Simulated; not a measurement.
# What Te2Pb (model cell, started as rutile) distorts into, part 2 of 2

Aim: this structure of Te2Pb (model cell, started as rutile) is to be tested for unstable modes, and one is followed downhill.

DFT PBEsol, scalar-relativistic, plane waves, PAW.

So far. Step 4 (The mode frozen in, largest atomic shift 0.6 Å): The run ends at a pressure of -1.72 GPa, with forces up to 0.71 eV/Å. Step 5 (Energy along the mode, all amplitudes (two of the runs …): The lowest of the steps tried is the last one, at 0.6 Å, 110 meV/atom below the parent; the bottom of the well need not coincide with a step.

The structure was built from a prototype and need not be the compound's stable phase.

### Step 6. Relaxing from the distorted cell

Starting from the lowest point found, all atoms and the cell are let go, so that strain and other modes of the same symmetry can join in.

File input.yaml:

```yaml
crystal:
  lattice:
    - [6.2837440113, 0.0, 0.0]
    - [0.0, 6.2837440113, 0.0]
    - [0.0, 0.0, 5.7309201388]
  atoms:
    - { symbol: Pb, position: [0.0, 0.0, 0.0] }
    - { symbol: Pb, position: [0.5, 0.5, 0.5] }
    - { symbol: Te, position: [0.4066364716, 0.2716010316, 0.0] }
    - { symbol: Te, position: [0.5933635284, 0.7283989684, 0.0] }
    - { symbol: Te, position: [0.9066364716, 0.2283989684, 0.5] }
    - { symbol: Te, position: [0.0933635284, 0.7716010316, 0.5] }
kpoints:
  mp_grid: { grid: [6, 6, 8] }
hamiltonian:
  xc: pbesol
scf:
  occupations: { method: methfessel_paxton, width: 0.2 }
output:
  forces: true
  stress: true
  eigenvalues: true
relax:
  adjacent_minimum: "off"
  f_tol: 0.002
  max_steps: 120
  cell: { stress_tol: 0.03 }
```

Launch:

```console
$ dft run input.yaml --threads 8 --pin off --max-ram 14336MiB --backend cpu --events-out ev --progress --plain --runs-dir out
```

Numbers of over 12 decimals in the logs are rounded to 6 here.

Log:

```text
[...]
Crystal: 6 atoms, lattice volume = 226.288 Å³
Basis set: ecut = 420 eV, 4431 PW (Γ), exchange–correlation on 90×90×80 points (8 copies of the dense FFT grid, shifted against one another)
Bands: 56, of which v1, the nominal top of the filled ones, is band 46 counted from 1 (45 counted from 0)
Symmetry: 8 space group operations
[...]
k-points: 80 of 288
[...]
SCF iter   1: F=—  HF=-51115.577695 eV  |F-HF|=—  |Δ(HF+E_count)|=         —  Δρ=2.04e-3  dr2=1.00e-2  ethr=1.77e-3  ⟨swp⟩=8.3  Hψ=18386  notcnv=0
[...]
SCF iter   6: F=-51115.570581 eV  HF=-51115.570581 eV  |F-HF|=3.55e-9  |Δ(HF+E_count)|=   1.27e-7  S|Δr|=    0.00e0  Δρ=3.27e-6  dr2=1.75e-8  ethr=1.09e-10  ⟨swp⟩=11.0  Hψ=21487  notcnv=0
SCF 1 converged in 6 iterations: F = -51115.570581 eV  dr2 = 1.75e-8
[...]
relax step   1: F+E_penalty+E_count = -51115.57058053 eV  Δ(F+E_penalty+E_count) = +0.000e0 eV  max|allowed force component| = 7.005e-1 eV/Å  Δτ_max = 0.0000 Å  P = -1.723 GPa  Ω = 226.288 Å³  (6 SCF iters, dr2 threshold 1.00e-7 eV, accepted)
Crystal: 6 atoms, lattice volume = 215.001 Å³
Basis set: ecut = 420 eV, 4217 PW (Γ), exchange–correlation on 90×90×80 points (8 copies of the dense FFT grid, shifted against one another)
[...]
iter 1 solved again at ethr=4.69e-5 eV; its pass at ethr=3.10e-3 eV (dr2=4.31e-2 eV) is discarded
[...]
SCF iter   7: F=-51116.234102 eV  HF=-51116.234102 eV  |F-HF|=6.75e-8  |Δ(HF+E_count)|=   9.78e-7  S|Δr|=    0.00e0  Δρ=3.78e-6  dr2=3.89e-8  ethr=6.52e-10  ⟨swp⟩=8.2  Hψ=19528  notcnv=0
SCF 2 converged in 7 iterations: F = -51116.234102 eV  dr2 = 3.89e-8
relax step   2: F+E_penalty+E_count = -51116.23410238 eV  Δ(F+E_penalty+E_count) = -6.635e-1 eV  max|allowed force component| = 3.079e-1 eV/Å  Δτ_max = 0.1905 Å  P = +0.139 GPa  Ω = 215.001 Å³  energy of the carried Pulay correction = +1.520e-3 eV  (7 SCF iters, dr2 threshold 6.00e-7 eV, accepted)
Crystal: 6 atoms, lattice volume = 210.561 Å³
Basis set: ecut = 420 eV, 4145 PW (Γ), exchange–correlation on 90×90×80 points (8 copies of the dense FFT grid, shifted against one another)
[...]
SCF iter   6: F=-51116.234726 eV  HF=-51116.234726 eV  |F-HF|=1.41e-7  |Δ(HF+E_count)|=   1.97e-6  S|Δr|=    0.00e0  Δρ=1.37e-5  dr2=2.25e-7  ethr=6.52e-10  ⟨swp⟩=7.0  Hψ=23289  notcnv=0
SCF 3 converged in 6 iterations: F = -51116.234726 eV  dr2 = 2.25e-7
[...]
relax step   3: F+E_penalty+E_count = -51116.23472574 eV  Δ(F+E_penalty+E_count) = -6.234e-4 eV  max|allowed force component| = 4.148e-1 eV/Å  Δτ_max = 0.1932 Å  P = +1.822 GPa  Ω = 210.561 Å³  energy of the carried Pulay correction = +2.155e-3 eV  (6 SCF iters, dr2 threshold 6.00e-7 eV, rejected (line search))
[... from here on, the SCF cycles and remarks between the steps are left out ...]
relax step   4: F+E_penalty+E_count = -51116.38669133 eV  Δ(F+E_penalty+E_count) = -1.526e-1 eV  max|allowed force component| = 2.765e-1 eV/Å  Δτ_max = 0.0790 Å  P = +0.143 GPa  Ω = 215.452 Å³  energy of the carried Pulay correction = +1.457e-3 eV  (12 SCF iters, accepted)
relax step   5: F+E_penalty+E_count = -51116.48911567 eV  Δ(F+E_penalty+E_count) = -1.024e-1 eV  max|allowed force component| = 9.705e-2 eV/Å  Δτ_max = 0.0967 Å  P = +0.726 GPa  Ω = 215.584 Å³  energy of the carried Pulay correction = +1.438e-3 eV  (6 SCF iters, dr2 threshold 6.00e-7 eV, accepted)
relax step   6: F+E_penalty+E_count = -51116.51935922 eV  Δ(F+E_penalty+E_count) = -3.024e-2 eV  max|allowed force component| = 1.793e-1 eV/Å  Δτ_max = 0.0826 Å  P = +0.456 GPa  Ω = 218.977 Å³  energy of the carried Pulay correction = +9.697e-4 eV  (7 SCF iters, dr2 threshold 6.00e-7 eV, accepted)
relax step   7: F+E_penalty+E_count = -51116.51781992 eV  Δ(F+E_penalty+E_count) = +1.539e-3 eV  max|allowed force component| = 2.068e-1 eV/Å  Δτ_max = 0.0482 Å  P = -0.231 GPa  Ω = 220.718 Å³  energy of the carried Pulay correction = +7.339e-4 eV  (6 SCF iters, dr2 threshold 6.00e-7 eV, rejected (line search))
relax step   8: F+E_penalty+E_count = -51116.53400971 eV  Δ(F+E_penalty+E_count) = -1.465e-2 eV  max|allowed force component| = 2.171e-2 eV/Å  Δτ_max = 0.0236 Å  P = +0.125 GPa  Ω = 220.213 Å³  energy of the carried Pulay correction = +8.020e-4 eV  (10 SCF iters, accepted)
relax step   9: F+E_penalty+E_count = -51116.53554434 eV  Δ(F+E_penalty+E_count) = -1.535e-3 eV  max|allowed force component| = 2.850e-2 eV/Å  Δτ_max = 0.0131 Å  P = -0.380 GPa  Ω = 223.928 Å³  energy of the carried Pulay correction = +3.073e-4 eV  (5 SCF iters, dr2 threshold 3.06e-7 eV, accepted)
relax step  10: F+E_penalty+E_count = -51116.53988702 eV  Δ(F+E_penalty+E_count) = -4.343e-3 eV  max|allowed force component| = 1.418e-2 eV/Å  Δτ_max = 0.0118 Å  P = +0.016 GPa  Ω = 221.628 Å³  energy of the carried Pulay correction = +6.119e-4 eV  (4 SCF iters, dr2 threshold 6.00e-7 eV, accepted)
relax step  11: F+E_penalty+E_count = -51116.54006305 eV  Δ(F+E_penalty+E_count) = -1.760e-4 eV  max|allowed force component| = 3.060e-3 eV/Å  Δτ_max = 0.0021 Å  P = +0.005 GPa  Ω = 221.753 Å³  energy of the carried Pulay correction = +5.952e-4 eV  (4 SCF iters, dr2 threshold 2.46e-8 eV, accepted)
relax step  12: F+E_penalty+E_count = -51116.54006752 eV  Δ(F+E_penalty+E_count) = -4.468e-6 eV  max|allowed force component| = 2.116e-3 eV/Å  Δτ_max = 0.0010 Å  P = +0.001 GPa  Ω = 221.818 Å³  energy of the carried Pulay correction = +5.865e-4 eV  (5 SCF iters, dr2 threshold 5.85e-10 eV, accepted)
relax step  13: F+E_penalty+E_count = -51116.54006448 eV  Δ(F+E_penalty+E_count) = +3.038e-6 eV  max|allowed force component| = 8.521e-5 eV/Å  Δτ_max = 0.0009 Å  P = -0.000 GPa  Ω = 221.883 Å³  energy of the carried Pulay correction = +5.779e-4 eV  (5 SCF iters, dr2 threshold 2.80e-10 eV, accepted)
Basis set: ecut = 420 eV, 4355 PW (Γ), exchange–correlation on 96×80×80 points (8 copies of the dense FFT grid, shifted against one another)
[...]
SCF iter   7: F=-51116.539610 eV  HF=-51116.539610 eV  |F-HF|=1.46e-11  |Δ(HF+E_count)|=  7.28e-11  S|Δr|=    0.00e0  Δρ=2.20e-8  dr2=1.72e-12  ethr=1.00e-12  ⟨swp⟩=8.0  Hψ=21318  notcnv=0
SCF 14 converged in 7 iterations: F = -51116.539610 eV  dr2 = 1.72e-12
relax step  14: F+E_penalty+E_count = -51116.53961021 eV  Δ(F+E_penalty+E_count) = +4.543e-4 eV  max|allowed force component| = 1.524e-4 eV/Å  Δτ_max = 0.0000 Å  P = -0.003 GPa  Ω = 221.883 Å³  stress off target by 6.86e-3 GPa  SCF on the basis re-selected at this cell (its energy is not comparable with the rows above)  (7 SCF iters)
basis re-selected at this cell: Δ(F+E_penalty+E_count) = +4.543e-4 eV, ΔP = -0.003 GPa vs the last step (what re-selecting the basis moved, of the pressure what is left beyond the Pulay correction that the steps carried, after the strain that the cell walked since its last selection, with what the two solves' SCF thresholds leave and, on support functions, any second-order correction that the steps lacked; it is no measure of the basis error at this ecutwfc). The dense FFT grid was sized anew with the basis: this SCF ran on 48×40×40 points, the steps before it on 45×45×40, so part of this shift can come from that change (see relax.cell in the input reference). [rest of the remark cut]
SCF converged after 7 iterations
[...]
Free energy (F): -51116.539610 eV
[...]
Internal energy: -51116.549813 eV  (E = F + TS)
E sigma→0 (E₀):  -51116.542161 eV
Entropy (-TS):   0.010203 eV (1.700 meV/atom)
Fermi energy:    7.900390 eV
[...]
--- Forces (eV/Å), atoms counted from 1 ---
  atom   1  Pb    -0.00000000    -0.00000000     0.00000000
  atom   2  Pb     0.00000000     0.00000000     0.00000000
  atom   3  Te    -0.00015240    -0.00001180     0.00000000
  atom   4  Te     0.00015240     0.00001180    -0.00000000
  atom   5  Te    -0.00015240     0.00001180    -0.00000000
  atom   6  Te     0.00015240    -0.00001180     0.00000000
  max |Σ_I F_I| component: 2.60e-18 eV/Å
--- Stress (GPa, compression-positive) ---
        0.002057      -0.000000       0.000000
       -0.000000      -0.006861       0.000000
        0.000000       0.000000      -0.005311
  P = ⅓ Tr σ = -0.0034 GPa (-0.034 kbar)
--- Band table (eV; the first three rows and the last of 80) ---
  k-point 0: bands = [... 42 lower, 6.4131, 6.6657, 7.2116, 7.4063, 8.2086, 8.4055, 8.9632, 9.3063, ... 6 higher]
  k-point 1: bands = [... 42 lower, 6.3271, 6.4635, 6.9035, 7.3396, 8.2506, 8.9140, 9.2509, 9.3586, ... 6 higher]
  k-point 2: bands = [... 42 lower, 5.8327, 6.3596, 6.5948, 7.1534, 8.3947, 9.3379, 9.7992, 9.9044, ... 6 higher]
  k-point 79: bands = [... 42 lower, 6.4807, 6.4807, 7.5298, 7.5298, 7.9289, 7.9289, 9.3763, 9.3763, ... 6 higher]
--- Relaxed structure (13 steps of the walk, 11 accepted, 1 SCFs on fresh bases) ---
  F+E_penalty+E_count = -51116.53961021 eV   max|allowed force component| = 1.524e-4 eV/Å   (the final SCF, on the basis selected at the relaxed cell)
  cell:  # Å, volume = 221.8827 Å³
    - [6.803907, 0, 0]
    - [0, 5.854661, 0]
    - [0, 0, 5.570105]
  atoms:
    - { symbol: Pb, position: [8.195687650618828e-19, 5.435034968305122e-19, 0] }
    - { symbol: Pb, position: [0.5, 0.5, 0.5] }
    - { symbol: Te, position: [0.433220, 0.227676, 0] }
    - { symbol: Te, position: [0.566780, 0.772324, 0] }
    - { symbol: Te, position: [0.933220, 0.272324, 0.5] }
    - { symbol: Te, position: [0.066780, 0.727676, 0.5] }
```

Elapsed: 2 min, on 8 threads of Arm Neoverse V2, shared host; peak memory 1.4 GiB; 16 min of CPU time.

Relaxation path:

| step | energy less that of the first step (eV) | largest force component (eV/Å) | pressure (GPa) | volume (Å³) |
| --- | --- | --- | --- | --- |
| 1 | 0.0000 | 0.7005 | -1.72 | 226.29 |
| 2 | -0.6635 | 0.3079 | 0.14 | 215.00 |
| 3 | -0.6641 | 0.4148 | 1.82 | 210.56 |
| 4 | -0.8161 | 0.2765 | 0.14 | 215.45 |
| 5 | -0.9185 | 0.0970 | 0.73 | 215.58 |
| 6 | -0.9488 | 0.1793 | 0.46 | 218.98 |
| 7 | -0.9472 | 0.2068 | -0.23 | 220.72 |
| 8 | -0.9634 | 0.0217 | 0.12 | 220.21 |
| 9 | -0.9650 | 0.0285 | -0.38 | 223.93 |
| 10 | -0.9693 | 0.0142 | 0.02 | 221.63 |
| 11 | -0.9695 | 0.0031 | 0.01 | 221.75 |
| 12 | -0.9695 | 0.0021 | 0.00 | 221.82 |
| 13 | -0.9695 | 0.0001 | 0.00 | 221.88 |
| 14* | -0.9690 | 0.0002 | 0.00 | 221.88 |

Relaxation steps marked * repeat the geometry before them on a plane-wave basis chosen anew for their cell, so energy and pressure can jump there. Relaxation steps 3, 7 were tried and not accepted.

The run keeps the 8 symmetry operations that it works with, so distortions that break them were not tested.

| conventional cell, symmetrised | before | after | change |
| --- | --- | --- | --- |
| a (Å) | 6.284 | 5.855 | -6.8 % |
| b (Å) | 6.284 | 6.804 | +8.3 % |
| c (Å) | 5.731 | 5.570 | -2.8 % |
| volume (Å³/atom) | 37.71 | 36.98 | -1.9 % |

The atoms that moved most (Å, as changes of fractional coordinates times the final cell):

| atom | dx | dy | dz | length |
| --- | --- | --- | --- | --- |
| Te6 | -0.181 | -0.257 | 0.000 | 0.314 |
| Te5 | 0.181 | 0.257 | 0.000 | 0.314 |
| Te3 | 0.181 | -0.257 | 0.000 | 0.314 |
| Te4 | -0.181 | 0.257 | 0.000 | 0.314 |

Final coordinates:

```xyz
6
Lattice="6.8039 0.0000 0.0000 0.0000 5.8547 0.0000 0.0000 0.0000 5.5701" Properties=species:S:1:pos:R:3 pbc="T T T"
Pb    0.0000    0.0000    0.0000
Pb    3.4020    2.9273    2.7851
Te    2.9476    1.3330    0.0000
Te    3.8563    4.5217    0.0000
Te    6.3495    1.5944    2.7851
Te    0.4544    4.2603    2.7851
```

This step gave:

* pressure: -0.003371 GPa
* volume per atom: 36.98 Å³
* gap on the k-mesh: 0.2324 eV

The distorted start has space group Pnnm; the relaxation ends in Pnnm.

### Step 7. The new phase in its own primitive cell

The relaxed structure is symmetrised, reduced to its primitive cell and relaxed tightly, as its phonons need.

File input.yaml:

```yaml
crystal:
  lattice:
    - [5.8546611188, 0.0, 0.0]
    - [0.0, 6.8039072865, 0.0]
    - [0.0, 0.0, 5.5701047758]
  atoms:
    - { symbol: Pb, position: [0.0, 0.0, 0.0] }
    - { symbol: Pb, position: [0.5, 0.5, 0.5] }
    - { symbol: Te, position: [0.227675821, 0.4332202766, 0.0] }
    - { symbol: Te, position: [0.772324179, 0.5667797234, 0.0] }
    - { symbol: Te, position: [0.272324179, 0.9332202766, 0.5] }
    - { symbol: Te, position: [0.727675821, 0.0667797234, 0.5] }
kpoints:
  mp_grid: { grid: [6, 6, 6] }
hamiltonian:
  xc: pbesol
scf:
  occupations: { method: methfessel_paxton, width: 0.2 }
output:
  forces: true
  stress: true
  eigenvalues: true
relax:
  adjacent_minimum: "off"
  f_tol: 0.001
  max_steps: 60
  cell: { stress_tol: 0.01 }
```

Log:

```text
[...]
Crystal: 6 atoms, lattice volume = 221.883 Å³
Basis set: ecut = 420 eV, 4355 PW (Γ), exchange–correlation on 80×96×80 points (8 copies of the dense FFT grid, shifted against one another)
Bands: 56, of which v1, the nominal top of the filled ones, is band 46 counted from 1 (45 counted from 0)
Symmetry: 8 space group operations
[...]
k-points: 64 of 216
[...]
cell:  # Å, volume = 221.8467 Å³
    - [5.854865, 0.0, 0.0]
    - [0.0, 6.803235, 0.0]
    - [0.0, 0.0, 5.569557]
  atoms:
    - { symbol: Pb, position: [0, 0, 0.0] }
    - { symbol: Pb, position: [0.500000, 0.5, 0.5] }
    - { symbol: Te, position: [0.227735, 0.433157, 0.0] }
    - { symbol: Te, position: [0.772265, 0.566843, 0.0] }
    - { symbol: Te, position: [0.272265, 0.933157, 0.5] }
    - { symbol: Te, position: [0.727735, 0.066843, 0.5] }
[key lines of the parts left out:]
SCF converged after 5 iterations
Free energy (F): -51116.537221 eV
Fermi energy:    7.868031 eV
P = ⅓ Tr σ = -0.0005 GPa (-0.005 kbar)
```

It took 26 s on 8 threads; peak memory 1.2 GiB; 3.3 min of CPU time.

Little changed from the start: no atom moved by 0.005 Å and no cell edge by 0.1 %.

Numbers from this step:

| Quantity | Value |
| --- | --- |
| pressure | -4.51e-4 GPa |
| volume per atom | 36.97 Å³ |
| gap on the k-mesh | 0.2316 eV |
| direct gap on mesh | 0.3988 eV |

The largest force component left is 0.29 meV/Å and the pressure is 0.000 GPa, within the tolerances set. The cell now holds 36.97 Å³/atom.

### Step 8. Modes of the new phase, k-mesh 6×6×6

A relaxed structure may still be a saddle point, so its zone-centre modes are computed. No field response is asked.

File input.yaml:

```yaml
crystal:
  lattice:
    - [5.8548654602, 0.0, 0.0]
    - [0.0, 6.8032348494, 0.0]
    - [0.0, 0.0, 5.5695573754]
  atoms:
    - { symbol: Pb, position: [0.0, 0.0, 0.0] }
    - { symbol: Pb, position: [0.5, 0.5, 0.5] }
    - { symbol: Te, position: [0.2277347901, 0.4331569943, 0.0] }
    - { symbol: Te, position: [0.7722652099, 0.5668430057, 0.0] }
    - { symbol: Te, position: [0.2722652099, 0.9331569943, 0.5] }
    - { symbol: Te, position: [0.7277347901, 0.0668430057, 0.5] }
kpoints:
  mp_grid: { grid: [6, 6, 6] }
hamiltonian:
  xc: pbesol
scf:
  occupations: { method: methfessel_paxton, width: 0.2 }
output:
  eigenvalues: true
phonons:
  method: dfpt
```

Log:

```text
[...]
Crystal: 6 atoms, lattice volume = 221.847 Å³
Basis set: ecut = 420 eV, 4351 PW (Γ), exchange–correlation on 80×96×80 points (8 copies of the dense FFT grid, shifted against one another)
Bands: 56, of which v1, the nominal top of the filled ones, is band 46 counted from 1 (45 counted from 0)
Symmetry: 8 space group operations
k-points: 80 of 216 (irreducible under 2 space group operations, time reversal used)
[...]
SCF iter   1: F=—  HF=-51116.545031 eV  |F-HF|=—  |Δ(HF+E_count)|=         —  Δρ=2.33e-3  dr2=1.54e-2  ethr=1.77e-3  ⟨swp⟩=8.3  Hψ=18567  notcnv=0
[...]
SCF iter  11: F=-51116.537221 eV  HF=-51116.537221 eV  |F-HF|=0.00e0  |Δ(HF+E_count)|=    0.00e0  S|Δr|=    0.00e0  Δρ=3.18e-8  dr2=2.33e-12  ethr=1.00e-12  ⟨swp⟩=11.9  Hψ=22983  notcnv=0
SCF 1 converged in 11 iterations: F = -51116.537221 eV  dr2 = 2.33e-12
[...]
SCF converged after 11 iterations
[...]
Free energy (F): -51116.537221 eV
[...]
Internal energy: -51116.546418 eV  (E = F + TS)
E sigma→0 (E₀):  -51116.539520 eV
Entropy (-TS):   0.009197 eV (1.533 meV/atom)
Fermi energy:    7.868031 eV
[...]
--- Band table (eV; the first three rows and the last of 80) ---
  k-point 0: bands = [... 42 lower, 6.4142, 6.6674, 7.2132, 7.4078, 8.2081, 8.4060, 8.9643, 9.3094, ... 6 higher]
  k-point 1: bands = [... 42 lower, 6.1527, 6.5020, 6.7283, 7.2904, 8.2850, 9.2204, 9.2457, 9.5967, ... 6 higher]
  k-point 2: bands = [... 42 lower, 6.0209, 6.0243, 6.6950, 6.9978, 8.5573, 9.5636, 9.6432, 10.2779, ... 6 higher]
  k-point 79: bands = [... 42 lower, 6.4818, 6.4818, 7.5319, 7.5319, 7.9307, 7.9307, 9.3805, 9.3805, ... 6 higher]
[...]
ASR residual: 1.413e-4 → 0.000e0 eV/Å²; symmetrization residual: 7.156e-5 eV/Å²
  ASR residual per site (eV/Å²): 1.41e-4 1.41e-4 1.11e-4 1.11e-4 1.11e-4 1.11e-4
[...]
```

It took 1.8 min on 8 threads; peak memory 3.5 GiB.

Numbers from this step:

```yaml
sum_rule_residual_before_enforcement: 1.41e-4 eV/Å²
point_group: mmm
highest_optical_mode_at_the_zone_centre_no_lo_to_term: 150.2 cm⁻¹
lowest_optical_zone_centre_mode: -28.38 cm⁻¹
```

Patterns of degenerate modes are one choice out of their space. The modes at Γ (shares of kinetic energy by element, %) (negative means imaginary):

| mode | frequency (cm⁻¹) | symmetry | Pb % | Te % |
| --- | --- | --- | --- | --- |
| 1 | -28.4 | B2u | 26 | 74 |
| 2 | 0.0 | acoustic | 45 | 55 |
| 3 | 0.0 | acoustic | 45 | 55 |
| 4 | 0.0 | acoustic | 45 | 55 |
| 5 | 23.6 | Au | 63 | 37 |
| 6 | 31.9 | B3u | 60 | 40 |
| 7 | 58.5 | Au | 37 | 63 |
| 8 | 60.0 | B3u | 58 | 42 |
| 9 | 61.3 | B1u | 55 | 45 |
| 10 | 62.8 | B2u | 62 | 38 |
| 11 | 71.6 | B3u | 37 | 63 |
| 12 | 71.7 | B2u | 67 | 33 |
| 13 | 93.8 | Ag | 0 | 100 |
| 14 | 95.4 | B3g | 0 | 100 |
| 15 | 96.5 | B1g | 0 | 100 |
| 16 | 97.5 | B2g | 0 | 100 |
| 17 | 149.8 | Ag | 0 | 100 |
| 18 | 150.2 | B1g | 0 | 100 |

Displacements in mode 1 (-28.4 cm⁻¹), the largest set to 1:
```
Pb1  0.59 -0.34  0.00
Pb2 -0.59 -0.34  0.00
Te3 -1.00  0.28  0.00
Te4 -1.00  0.28  0.00
Te5  1.00  0.28  0.00
Te6  1.00  0.28  0.00
```

Displacements in mode 14 (95.4 cm⁻¹), the largest set to 1:
```
Pb1  0.00  0.00  0.00
Pb2  0.00  0.00  0.00
Te3  0.00  0.00 -1.00
Te4  0.00  0.00  1.00
Te5  0.00  0.00 -1.00
Te6  0.00  0.00  1.00
```

Before it was imposed, the acoustic sum rule was missed by 1.4e-4 eV/Å². Small misses are needed for a sound result but don't prove that mesh and cutoff are converged. The lowest optical mode is imaginary, 28.4i cm⁻¹, so the energy falls along it.

### Step 9. The phases reached

The phases reached along the modes that were followed are set side by side.

Energies are those of the first relaxation, on the mesh of the frozen mode; space group, volume and gap are those of the last relaxation. Phases, by row:

| mode frozen in | space group | energy from parent (meV/atom) | volume (Å³/atom) | gap on mesh (eV) | lowest zone-centre optical mode (cm⁻¹) | largest shift (Å) |
| --- | --- | --- | --- | --- | --- | --- |
| parent | P4_2/mnm | 0 | 37.72 | 0 | – | – |
| q = (0, 0, 0), 62i cm⁻¹ | P4_2/m | -102.4 | 37.35 | 0 | -20.3 | 0.688 |
| q = (0, 0, 0), 57i cm⁻¹ | Pnnm | -271.3 | 36.97 | 0.232 | -28.4 | 0.914 |

### Step 10. Results

| Quantity | Value |
| --- | --- |
| unstable mode of the parent | q = (0, 0, 0), 57i cm⁻¹ |
| depth at the lowest point sampled | 110 meV/atom |
| largest atomic shift at that point | 0.6 Å |
| space group reached (within 0.01 Å) | Pnnm |
| energy gained over the parent (first relaxation, on the mesh of the frozen mode) | 271 meV/atom |
| volume per atom, phase reached | 37.0 Å³ |
| gap on the k-mesh, phase reached | 0.232 eV |
| lowest optical zone-centre mode, phase reached | -28.4 cm⁻¹ |
| highest optical mode at the zone centre (no LO-TO term), phase reached | 150 cm⁻¹ |

Along this mode the structure falls into Pnnm, 271 meV/atom below the parent. At the parent's cell the well is 110.4 meV/atom deep on the steps tried, with its lowest point at a shift of 0.6 Å. That is the last step tried, so the steps alone don't bracket the bottom of the well. Relaxing atoms and cell changes the gain by +160.89 meV/atom against the lowest step (energies at zero smearing). The new phase still has an imaginary mode at the zone centre of its cell, so it is a saddle point on the way to a lower structure. Of the 2 patterns followed to their end from this parent, this one reaches the lowest energy. Each path keeps the symmetry of its pattern, so a lower phase may lie along a pattern not tried. With no gap, or one that is small against the smearing, the frequencies hang on the k mesh and the smearing, most of all near Kohn anomalies. Spin-orbit coupling is left out, which can matter for the heavy elements here. The starting cell was built on a prototype and not taken from a measurement, so the phase need not exist.

[Logs are printed without paths, hosts, clocks, repeated set-up lines and the standing remarks that a program may print on its own settings, such as how far it seeks lower states.]

[Hosts, paths, dates, database ids (printed as entryN), source tags and the programs' standing remarks are cut or masked in the printed files.]
